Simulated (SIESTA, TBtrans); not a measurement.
# Green-function transport: 1 layer of Na in Ca(111), on the host's in-plane sites, first of a series, part 3 of 3

Aim: the trend of the conductance over a series that starts from 1 layer of Na in Ca(111), on the host's in-plane sites. The current runs along the third cell vector; the first and last atoms are layers of the leads.

SIESTA 5.4.2 and TBtrans 5.4.2; PBE, numerical atomic orbitals (DZP), PseudoDojo norm-conserving files converted to PSML; Green functions with half-infinite leads (the session's first sound run).

So far, conductance (G₀): step 4 (transmission at zero bias, 15 atoms, case layers 1) 0.796; step 6 (2 layers of Na in Ca(111), on the host's in-plane sites, case …) 0.677; step 8 (3 layers of Na in Ca(111), on the host's in-plane sites, case …) 0.722.

### Step 9. The junction at zero bias, 18 atoms, case layers 4

This step: PBE, numerical atomic orbitals (DZP), PseudoDojo norm-conserving files converted to PSML; periodic run of the junction (SIESTA 5.4.2).

System of this step: 4 layers of Na in Ca(111), on the host's in-plane sites. The cell holds 18 atoms: 14 Ca and 4 Na. Cell: a = 3.903 Å, b = 3.903 Å, c = 55.848 Å, α = 90.0°, β = 90.0°, γ = 60.0°. Regions: left electrode layer, 3 atoms (3 Ca); scattering region, 12 atoms (8 Ca and 4 Na); right electrode layer, 3 atoms (3 Ca). The structure's axis is c.

Changed here: layers 4.

Input file DEV.fdf:

```
SystemLabel DEV
NumberOfAtoms 18
NumberOfSpecies 2
%block ChemicalSpeciesLabel
  1 20 Ca
  2 11 Na
%endblock ChemicalSpeciesLabel
LatticeConstant 1.0 Ang
%block LatticeVectors
  3.903229 0.000000 0.000000
  1.951615 3.380296 0.000000
  0.000000 0.000000 55.848128
%endblock LatticeVectors
AtomicCoordinatesFormat Ang
%block AtomicCoordinatesAndAtomicSpecies
  0.000000 0.000000 1.593487 1
  1.951615 1.126765 4.780460 1
  3.903229 2.253531 7.967434 1
  0.000000 0.000000 11.154407 1
  1.951615 1.126765 14.341381 1
  3.903229 2.253531 17.528354 1
  0.000000 0.000000 20.525653 2
  1.951615 1.126765 23.333278 2
  3.903229 2.253531 26.140903 2
  0.000000 0.000000 28.948528 2
  1.951615 1.126765 31.945827 1
  3.903229 2.253531 35.132801 1
  0.000000 0.000000 38.319774 1
  1.951615 1.126765 41.506748 1
  3.903229 2.253531 44.693721 1
  0.000000 0.000000 47.880695 1
  1.951615 1.126765 51.067668 1
  3.903229 2.253531 54.254642 1
%endblock AtomicCoordinatesAndAtomicSpecies
XC.Functional GGA
XC.Authors PBE
PAO.BasisSize DZP
PAO.EnergyShift 0.01 Ry
PAO.SplitNorm 0.15
Mesh.Cutoff 300 Ry
ElectronicTemperature 300 K
Spin non-polarized
MaxSCFIterations 200
SCF.MustConverge true
SCF.DM.Tolerance 0.0001
SCF.H.Tolerance 0.001 eV
SCF.Mixer.Method Pulay
SCF.Mixer.Weight 0.05
SCF.Mixer.History 10
WriteMullikenPop 1
%block kgrid.MonkhorstPack
  8 0 0 0.0
  0 8 0 0.0
  0 0 2 0.0
%endblock kgrid.MonkhorstPack
%block TS.Elecs
  Left
  Right
%endblock TS.Elecs
%block TS.Elec.Left
  HS ELEC.TSHS
  DM-init bulk
  chemical-potential Left
  semi-inf-direction -A3
  electrode-position 1
  bulk true
  Eta 0.0001 eV
  Out-of-core true
  tbt.Out-of-core false
%endblock TS.Elec.Left
%block TS.Elec.Right
  HS ELEC.TSHS
  DM-init bulk
  chemical-potential Right
  semi-inf-direction +A3
  electrode-position end -1
  bulk true
  Eta 0.0001 eV
  Out-of-core true
  tbt.Out-of-core false
%endblock TS.Elec.Right
%block TS.ChemPots
  Left
  Right
%endblock TS.ChemPots
%block TS.ChemPot.Left
  mu V/2
  contour.eq
    begin
      C-Left
      T-Left
    end
%endblock TS.ChemPot.Left
%block TS.Contour.C-Left
  part circle
  from -80.0 eV + V/2 to -10 kT + V/2
  points 40
  method g-legendre
%endblock TS.Contour.C-Left
%block TS.Contour.T-Left
  part tail
  from prev to inf
  points 10
  method g-fermi
%endblock TS.Contour.T-Left
%block TS.ChemPot.Right
  mu -V/2
  contour.eq
    begin
      C-Right
      T-Right
    end
%endblock TS.ChemPot.Right
%block TS.Contour.C-Right
  part circle
  from -80.0 eV - V/2 to -10 kT - V/2
  points 40
  method g-legendre
%endblock TS.Contour.C-Right
%block TS.Contour.T-Right
  part tail
  from prev to inf
  points 10
  method g-fermi
%endblock TS.Contour.T-Right
TS.Elecs.Neglect.Principal true
TS.Contours.Eq.Pole 2.5 eV
%block TS.Contours.nEq
  neq
%endblock TS.Contours.nEq
%block TS.Contour.nEq.neq
  part line
  from -|V|/2 - 5 kT to |V|/2 + 5 kT
  delta 0.02 eV
  method mid-rule
%endblock TS.Contour.nEq.neq
Diag.ParallelOverK true
SaveElectrostaticPotential true
DM.UseSaveDM true
SolutionMethod diagon
TS.HS.Save true
```

Launch:

```bash
$ OMP_NUM_THREADS=1 mpirun -n 4 siesta DEV.fdf > s3.scf0.out
```

What it wrote:

```text
[...]
initatomlists: Number of atoms, orbitals, and projectors:     18   162   284
siesta: k-grid: Number of k-points = 77
Attempting to read DM from file... Failed...
InitMesh: MESH = 36 x 36 x 600 = 777600
[...]
iscf     Eharris(eV)        E_KS(eV)     FreeEng(eV)     dDmax    Ef(eV) dHmax(eV)
[...]
scf:   20   -19702.263928   -19702.263920   -19702.288120  0.000353 -3.106880  0.003681
   scf:   21   -19702.263919   -19702.263920   -19702.288120  0.000070 -3.106873  0.003795
   scf:   22   -19702.263921   -19702.263920   -19702.288121  0.000091 -3.106946  0.001980
   scf:   23   -19702.263915   -19702.263918   -19702.288121  0.000080 -3.106987  0.000955
[...]
SCF Convergence by DM+H criterion
max |DM_out - DM_in|         :     0.0000801439
max |H_out - H_in|      (eV) :     0.0009550658
SCF cycle converged after 23 iterations
siesta:         Total =  -19702.263918
siesta:         Fermi =      -3.106987
Job completed
```

Elapsed: 26 s, on 4 MPI ranks of Arm Neoverse V1, shared host; peak memory 0.93 GiB.

Counted from each run's Fermi level, the end layer's on-site energies lie 0.022 eV from those of the bulk electrode, a small step on average.

### Step 10. T(E) at 0 V, 18 atoms, case layers 4

This step: PBE, numerical atomic orbitals (DZP), PseudoDojo norm-conserving files converted to PSML; Hamiltonian of the periodic cell between leads' self-energies (TBtrans 5.4.2).

Input file TBT.fdf:

```
TS.Voltage 0 eV
TBT.HS DEV.TSHS
%block TBT.k
  14 0 0 0.0
  0 14 0 0.0
  0 0 1 0.0
%endblock TBT.k
%block TBT.Contour.line
  from -1.02 eV to 1.02 eV
  delta 0.04 eV
  method mid-rule
%endblock TBT.Contour.line
TBT.T.Bulk true
TBT.DOS.Gf true
TBT.T.Eig 0
TBT.Elecs.Eta 0.0001 eV
%include DEV.fdf
```

Launch:

```bash
$ OMP_NUM_THREADS=1 mpirun -n 4 tbtrans TBT.fdf > s3.tbt0.out
```

What it wrote:

```text
[set-up: chosen lines alone; mixer, timer, moment and ruler lines and repeats of a warning are left out throughout]
                           *  WELCOME TO TBtrans  *
reinit: Reading from file TBT.fdf
reinit: System Label: DEV
tbt: Number of transport k-points = 100
tbt: Electronic temperature (reference)             =  300.0000 K
tbt: No applied bias
tbt:           >> Electrodes <<
tbt: >> Left
tbt:   Chemical shift                               =    0.000000 eV
tbt:   Electronic temperature                       =  300.000000 K
[...]
tbt:   Electronic temperature                       =  300.000000 K
tbt:   Electrode self-energy imaginary Eta          =  0.1000E-03 eV
ts:              >> TBtrans contour <<
 Left principal cell is perfect!
 Right principal cell is perfect!
Region (12): [A]-device
  [ 4 -- 15 ]
  [ 1 -- 3 ]
  [ 4 -- 5 ]
  [ 16 -- 18 ]
  [ 14 -- 15 ]
Region (6): [TRI] device region
tbt: [memory] sum of electrode and sparse: 1.182 MB
tbt: Estimated file size of DEV.TBT.nc: 3.217 MB
[...]
Currents (ensure entire Fermi function window):
Left -> Right, V [V] / I [A]:  0.00000     V /  0.00000     A
Left -> Right, V [V] / P [W]:  0.00000     V /  0.00000     W
```

It took 6.6 s on 4 MPI ranks; peak memory 0.19 GiB.

One spin. Transmission against energy, zero at the Fermi level:

| energy (eV) | transmission |
| --- | --- |
| -1.000 | 0.570 |
| -0.920 | 0.564 |
| -0.800 | 0.575 |
| -0.720 | 0.591 |
| -0.600 | 0.642 |
| -0.520 | 0.652 |
| -0.440 | 0.665 |
| -0.400 | 0.702 |
| -0.320 | 0.677 |
| -0.240 | 0.672 |
| -0.160 | 0.692 |
| -0.040 | 0.687 |
| 0.000 | 0.688 |
| 0.040 | 0.703 |
| 0.160 | 0.717 |
| 0.240 | 0.769 |
| 0.280 | 0.786 |
| 0.320 | 0.754 |
| 0.440 | 0.733 |
| 0.520 | 0.674 |
| 0.600 | 0.706 |
| 0.720 | 0.751 |
| 0.800 | 0.774 |
| 0.920 | 0.909 |
| 1.000 | 0.829 |

The conductance is 0.694 G0, 13 % under that of the case layers 1. Per area that is a resistance of 0.00246 Ω µm², or 1.04 fΩ m² once the contact resistance of the lead's 1.206 channels (thermal mean) is taken off.

### Step 11. The junction at zero bias, 18 atoms, case layers 5

This step: PBE, numerical atomic orbitals (DZP), PseudoDojo norm-conserving files converted to PSML; periodic run of the junction (SIESTA 5.4.2).

System of this step: 5 layers of Na in Ca(111), on the host's in-plane sites. The cell holds 18 atoms: 13 Ca and 5 Na. Cell: a = 3.903 Å, b = 3.903 Å, c = 55.469 Å, α = 90.0°, β = 90.0°, γ = 60.0°. Regions: left electrode layer, 3 atoms (3 Ca); scattering region, 12 atoms (7 Ca and 5 Na); right electrode layer, 3 atoms (3 Ca). The structure's axis is c.

Changed here: layers 5.

DEV.fdf, as its differences from that of step 9:

```diff
@@ -11,3 +11,3 @@
   1.951615 3.380296 0.000000
-  0.000000 0.000000 55.848128
+  0.000000 0.000000 55.468780
 %endblock LatticeVectors
@@ -25,10 +25,10 @@
   0.000000 0.000000 28.948528 2
-  1.951615 1.126765 31.945827 1
-  3.903229 2.253531 35.132801 1
-  0.000000 0.000000 38.319774 1
-  1.951615 1.126765 41.506748 1
-  3.903229 2.253531 44.693721 1
-  0.000000 0.000000 47.880695 1
-  1.951615 1.126765 51.067668 1
-  3.903229 2.253531 54.254642 1
+  1.951615 1.126765 31.756153 2
+  3.903229 2.253531 34.753452 1
+  0.000000 0.000000 37.940426 1
+  1.951615 1.126765 41.127399 1
+  3.903229 2.253531 44.314373 1
+  0.000000 0.000000 47.501346 1
+  1.951615 1.126765 50.688320 1
+  3.903229 2.253531 53.875293 1
 %endblock AtomicCoordinatesAndAtomicSpecies
```

Launch:

```bash
$ OMP_NUM_THREADS=1 mpirun -n 4 siesta DEV.fdf > s4.scf0.out
```

What it wrote:

```text
[...]
initatomlists: Number of atoms, orbitals, and projectors:     18   162   274
siesta: k-grid: Number of k-points = 77
Attempting to read DM from file... Failed...
InitMesh: MESH = 36 x 36 x 600 = 777600
[...]
iscf     Eharris(eV)        E_KS(eV)     FreeEng(eV)     dDmax    Ef(eV) dHmax(eV)
[...]
scf:   22   -19893.419446   -19893.419450   -19893.438918  0.000106 -3.139287  0.005128
   scf:   23   -19893.419442   -19893.419446   -19893.438919  0.000144 -3.139436  0.002355
   scf:   24   -19893.419447   -19893.419447   -19893.438919  0.000065 -3.139538  0.001269
   scf:   25   -19893.419447   -19893.419447   -19893.438919  0.000017 -3.139533  0.000653
[...]
SCF Convergence by DM+H criterion
max |DM_out - DM_in|         :     0.0000166447
max |H_out - H_in|      (eV) :     0.0006528818
SCF cycle converged after 25 iterations
siesta:         Total =  -19893.419447
siesta:         Fermi =      -3.139533
Job completed
```

Wall time 28 s (4 MPI ranks); peak memory 0.92 GiB.

Counted from each run's Fermi level, the end layer's on-site energies lie 0.0014 eV from those of the bulk electrode, a small step on average.

### Step 12. T(E) at 0 V, 18 atoms, case layers 5

This step: PBE, numerical atomic orbitals (DZP), PseudoDojo norm-conserving files converted to PSML; Hamiltonian of the periodic cell between leads' self-energies (TBtrans 5.4.2).

TBT.fdf is that of step 10.

Launch:

```bash
$ OMP_NUM_THREADS=1 mpirun -n 4 tbtrans TBT.fdf > s4.tbt0.out
```

What it wrote:

```text
[set-up: chosen lines alone; mixer, timer, moment and ruler lines and repeats of a warning are left out throughout]
                           *  WELCOME TO TBtrans  *
reinit: Reading from file TBT.fdf
reinit: System Label: DEV
tbt: Number of transport k-points = 100
tbt: Electronic temperature (reference)             =  300.0000 K
tbt: No applied bias
tbt:           >> Electrodes <<
tbt: >> Left
tbt:   Chemical shift                               =    0.000000 eV
tbt:   Electronic temperature                       =  300.000000 K
[...]
tbt:   Electronic temperature                       =  300.000000 K
tbt:   Electrode self-energy imaginary Eta          =  0.1000E-03 eV
ts:              >> TBtrans contour <<
 Left principal cell is perfect!
 Right principal cell is perfect!
Region (12): [A]-device
  [ 4 -- 15 ]
  [ 1 -- 3 ]
  [ 4 -- 5 ]
  [ 16 -- 18 ]
  [ 14 -- 15 ]
Region (6): [TRI] device region
tbt: [memory] sum of electrode and sparse: 1.196 MB
tbt: Estimated file size of DEV.TBT.nc: 3.217 MB
[...]
Currents (ensure entire Fermi function window):
Left -> Right, V [V] / I [A]:  0.00000     V /  0.00000     A
Left -> Right, V [V] / P [W]:  0.00000     V /  0.00000     W
```

Elapsed: 6.6 s, on 4 MPI ranks; peak memory 0.2 GiB.

One spin. Table of transmission by energy, zero at the Fermi level:

| energy (eV) | transmission |
| --- | --- |
| -1.000 | 0.556 |
| -0.920 | 0.547 |
| -0.880 | 0.576 |
| -0.840 | 0.578 |
| -0.800 | 0.551 |
| -0.720 | 0.566 |
| -0.640 | 0.629 |
| -0.600 | 0.622 |
| -0.520 | 0.626 |
| -0.440 | 0.638 |
| -0.400 | 0.655 |
| -0.360 | 0.647 |
| -0.320 | 0.623 |
| -0.240 | 0.624 |
| -0.160 | 0.677 |
| -0.120 | 0.663 |
| -0.040 | 0.667 |
| 0.000 | 0.669 |
| 0.040 | 0.657 |
| 0.120 | 0.692 |
| 0.160 | 0.696 |
| 0.240 | 0.742 |
| 0.320 | 0.747 |
| 0.360 | 0.746 |
| 0.440 | 0.712 |
| 0.520 | 0.701 |
| 0.600 | 0.693 |
| 0.640 | 0.712 |
| 0.720 | 0.725 |
| 0.800 | 0.761 |
| 0.880 | 0.787 |
| 0.920 | 0.813 |
| 1.000 | 0.868 |

The conductance is 0.666 G0, 16 % under that of the case layers 1. Per area that is a resistance of 0.00256 Ω µm², or 1.15 fΩ m² once the contact resistance of the lead's 1.206 channels (thermal mean) is taken off.

### Step 13. The junction at zero bias, 18 atoms, case layers 6

This step: PBE, numerical atomic orbitals (DZP), PseudoDojo norm-conserving files converted to PSML; periodic run of the junction (SIESTA 5.4.2).

System of this step: 6 layers of Na in Ca(111), on the host's in-plane sites. The cell holds 18 atoms: 12 Ca and 6 Na. Its edges and angles: a = 3.903 Å, b = 3.903 Å, c = 55.089 Å, α = 90.0°, β = 90.0°, γ = 60.0°. Regions: left electrode layer, 3 atoms (3 Ca); scattering region, 12 atoms (6 Ca and 6 Na); right electrode layer, 3 atoms (3 Ca). The structure's axis is c.

Changed here: layers 6.

DEV.fdf, as its differences from that of step 11:

```diff
@@ -11,3 +11,3 @@
   1.951615 3.380296 0.000000
-  0.000000 0.000000 55.468780
+  0.000000 0.000000 55.089431
 %endblock LatticeVectors
@@ -26,9 +26,9 @@
   1.951615 1.126765 31.756153 2
-  3.903229 2.253531 34.753452 1
-  0.000000 0.000000 37.940426 1
-  1.951615 1.126765 41.127399 1
-  3.903229 2.253531 44.314373 1
-  0.000000 0.000000 47.501346 1
-  1.951615 1.126765 50.688320 1
-  3.903229 2.253531 53.875293 1
+  3.903229 2.253531 34.563778 2
+  0.000000 0.000000 37.561077 1
+  1.951615 1.126765 40.748050 1
+  3.903229 2.253531 43.935024 1
+  0.000000 0.000000 47.121997 1
+  1.951615 1.126765 50.308971 1
+  3.903229 2.253531 53.495944 1
 %endblock AtomicCoordinatesAndAtomicSpecies
```

Launch:

```bash
$ OMP_NUM_THREADS=1 mpirun -n 4 siesta DEV.fdf > s5.scf0.out
```

What it wrote:

```text
[...]
initatomlists: Number of atoms, orbitals, and projectors:     18   162   264
siesta: k-grid: Number of k-points = 77
Attempting to read DM from file... Failed...
InitMesh: MESH = 36 x 36 x 576 = 746496
[...]
iscf     Eharris(eV)        E_KS(eV)     FreeEng(eV)     dDmax    Ef(eV) dHmax(eV)
[...]
scf:   20   -20084.536959   -20084.536958   -20084.566334  0.000066 -3.145128  0.003497
   scf:   21   -20084.536960   -20084.536959   -20084.566335  0.000031 -3.145135  0.001310
   scf:   22   -20084.536961   -20084.536960   -20084.566335  0.000025 -3.145152  0.001091
   scf:   23   -20084.536962   -20084.536961   -20084.566335  0.000037 -3.145213  0.000448
[...]
SCF Convergence by DM+H criterion
max |DM_out - DM_in|         :     0.0000373547
max |H_out - H_in|      (eV) :     0.0004483700
SCF cycle converged after 23 iterations
siesta:         Total =  -20084.536961
siesta:         Fermi =      -3.145213
Job completed
```

Run time: 26 s. Hardware: 4 MPI ranks; peak memory 0.9 GiB.

Counted from each run's Fermi level, the end layer's on-site energies lie 0.0011 eV from those of the bulk electrode, a small step on average.

### Step 14. Transmission at zero bias, 18 atoms, case layers 6

This step: PBE, numerical atomic orbitals (DZP), PseudoDojo norm-conserving files converted to PSML; Hamiltonian of the periodic cell between leads' self-energies (TBtrans 5.4.2).

TBT.fdf is that of step 12.

Launch:

```bash
$ OMP_NUM_THREADS=1 mpirun -n 4 tbtrans TBT.fdf > s5.tbt0.out
```

What it wrote:

```text
[set-up: chosen lines alone; mixer, timer, moment and ruler lines and repeats of a warning are left out throughout]
                           *  WELCOME TO TBtrans  *
reinit: Reading from file TBT.fdf
reinit: System Label: DEV
tbt: Number of transport k-points = 100
tbt: Electronic temperature (reference)             =  300.0000 K
tbt: No applied bias
tbt:           >> Electrodes <<
tbt: >> Left
tbt:   Chemical shift                               =    0.000000 eV
tbt:   Electronic temperature                       =  300.000000 K
[...]
tbt:   Electronic temperature                       =  300.000000 K
tbt:   Electrode self-energy imaginary Eta          =  0.1000E-03 eV
ts:              >> TBtrans contour <<
 Left principal cell is perfect!
 Right principal cell is perfect!
Region (12): [A]-device
  [ 4 -- 15 ]
  [ 1 -- 3 ]
  [ 4 -- 5 ]
  [ 16 -- 18 ]
  [ 14 -- 15 ]
Region (6): [TRI] device region
tbt: [memory] sum of electrode and sparse: 1.210 MB
tbt: Estimated file size of DEV.TBT.nc: 3.217 MB
[...]
Currents (ensure entire Fermi function window):
Left -> Right, V [V] / I [A]:  0.00000     V /  0.00000     A
Left -> Right, V [V] / P [W]:  0.00000     V /  0.00000     W
```

Run time: 6.6 s. Hardware: 4 MPI ranks; peak memory 0.2 GiB.

One spin. Table of transmission by energy, zero at the Fermi level:

| energy (eV) | transmission |
| --- | --- |
| -1.000 | 0.557 |
| -0.920 | 0.539 |
| -0.880 | 0.577 |
| -0.800 | 0.563 |
| -0.720 | 0.607 |
| -0.640 | 0.679 |
| -0.600 | 0.648 |
| -0.520 | 0.644 |
| -0.440 | 0.613 |
| -0.360 | 0.665 |
| -0.320 | 0.656 |
| -0.240 | 0.684 |
| -0.160 | 0.675 |
| -0.120 | 0.644 |
| -0.040 | 0.654 |
| 0.000 | 0.668 |
| 0.040 | 0.693 |
| 0.120 | 0.742 |
| 0.160 | 0.710 |
| 0.240 | 0.682 |
| 0.320 | 0.713 |
| 0.360 | 0.729 |
| 0.440 | 0.745 |
| 0.520 | 0.659 |
| 0.600 | 0.630 |
| 0.640 | 0.666 |
| 0.720 | 0.729 |
| 0.800 | 0.750 |
| 0.880 | 0.810 |
| 0.920 | 0.817 |
| 1.000 | 0.823 |

The conductance is 0.672 G0, 16 % under that of the case layers 1. Per area that is a resistance of 0.00253 Ω µm², or 1.12 fΩ m² once the contact resistance of the lead's 1.206 channels (thermal mean) is taken off.

### Step 15. Side by side

Results by setting:

| case | conductance (G₀) |
| --- | --- |
| layers 1 | 0.7963 |
| layers 2 | 0.6770 |
| layers 3 | 0.7218 |
| layers 4 | 0.6936 |
| layers 5 | 0.6660 |
| layers 6 | 0.6721 |

The runs together. Transmission against energy, zero at the Fermi level:

| energy (eV) | layers 1 | layers 2 | layers 3 | layers 4 | layers 5 | layers 6 |
| --- | --- | --- | --- | --- | --- | --- |
| -1.000 | 0.673 | 0.558 | 0.555 | 0.570 | 0.556 | 0.557 |
| -0.840 | 0.736 | 0.612 | 0.605 | 0.601 | 0.578 | 0.585 |
| -0.720 | 0.731 | 0.606 | 0.601 | 0.591 | 0.566 | 0.607 |
| -0.640 | 0.769 | 0.639 | 0.649 | 0.652 | 0.629 | 0.679 |
| -0.560 | 0.739 | 0.613 | 0.611 | 0.641 | 0.627 | 0.613 |
| -0.440 | 0.735 | 0.620 | 0.652 | 0.665 | 0.638 | 0.613 |
| -0.360 | 0.786 | 0.653 | 0.706 | 0.701 | 0.647 | 0.665 |
| -0.280 | 0.735 | 0.621 | 0.652 | 0.649 | 0.595 | 0.638 |
| -0.160 | 0.782 | 0.663 | 0.695 | 0.692 | 0.677 | 0.675 |
| 0.000 | 0.800 | 0.681 | 0.720 | 0.688 | 0.669 | 0.668 |
| 0.160 | 0.772 | 0.676 | 0.687 | 0.717 | 0.696 | 0.710 |
| 0.280 | 0.762 | 0.709 | 0.720 | 0.786 | 0.736 | 0.721 |
| 0.440 | 0.765 | 0.710 | 0.707 | 0.733 | 0.712 | 0.745 |
| 0.560 | 0.708 | 0.630 | 0.701 | 0.703 | 0.658 | 0.634 |
| 0.720 | 0.855 | 0.740 | 0.784 | 0.751 | 0.725 | 0.729 |
| 0.840 | 0.922 | 0.818 | 0.857 | 0.812 | 0.796 | 0.780 |
| 0.920 | 0.975 | 0.878 | 0.851 | 0.909 | 0.813 | 0.817 |
| 1.000 | 0.956 | 0.882 | 0.833 | 0.829 | 0.868 | 0.823 |

### Step 16. Trend over the series

This step: conductance over a series of junctions (SIESTA post-processed).

The members are gathered to read the trend.

Conductance against layers:

| layers | conductance (G0 = 2e²/h, a cell) |
| --- | --- |
| 1.00 | 0.796 |
| 2.00 | 0.677 |
| 3.00 | 0.722 |
| 4.00 | 0.694 |
| 5.00 | 0.666 |
| 6.00 | 0.672 |

### Step 17. Outcome

```json
{
  "conductance, layers 1": "0.796 G₀",
  "conductance, layers 6": "0.672 G₀"
}
```

In words: The conductance goes from 0.796 to 0.672 G0 as the number of layers goes from 1 to 6, not monotonically: its largest value, 0.796 G0, lies at 1 and its least, 0.666 G0, at 5. In the case layers 1 the junction passes 66 % of what the lead's channels allow. The geometry stands as built, unrelaxed. The transverse mesh and the energy step were not refined, so the conductance is not shown to be converged. The film keeps the host's in-plane lattice and layer stacking, a strained phase that need not be stable. fcc stacking is not the stable structure of Na, so the film is a hypothetical or metastable phase. Of the session's 22 records, 8 are not shown: repeated electrode runs and relaxations, cycles of the same form as earlier ones, some side tests of settings, or summaries that rest on unsound runs.

[Logs are printed without paths, hosts, clocks, repeated set-up lines and the standing remarks that a program may print on its own settings, such as how far it seeks lower states.]

[Hosts, paths, dates, database ids (printed as entryN), source tags and the programs' standing remarks are cut or masked in the printed files.]

[The hand estimate by Mott's formula is printed only where it lies within 25 % of the full integral.]
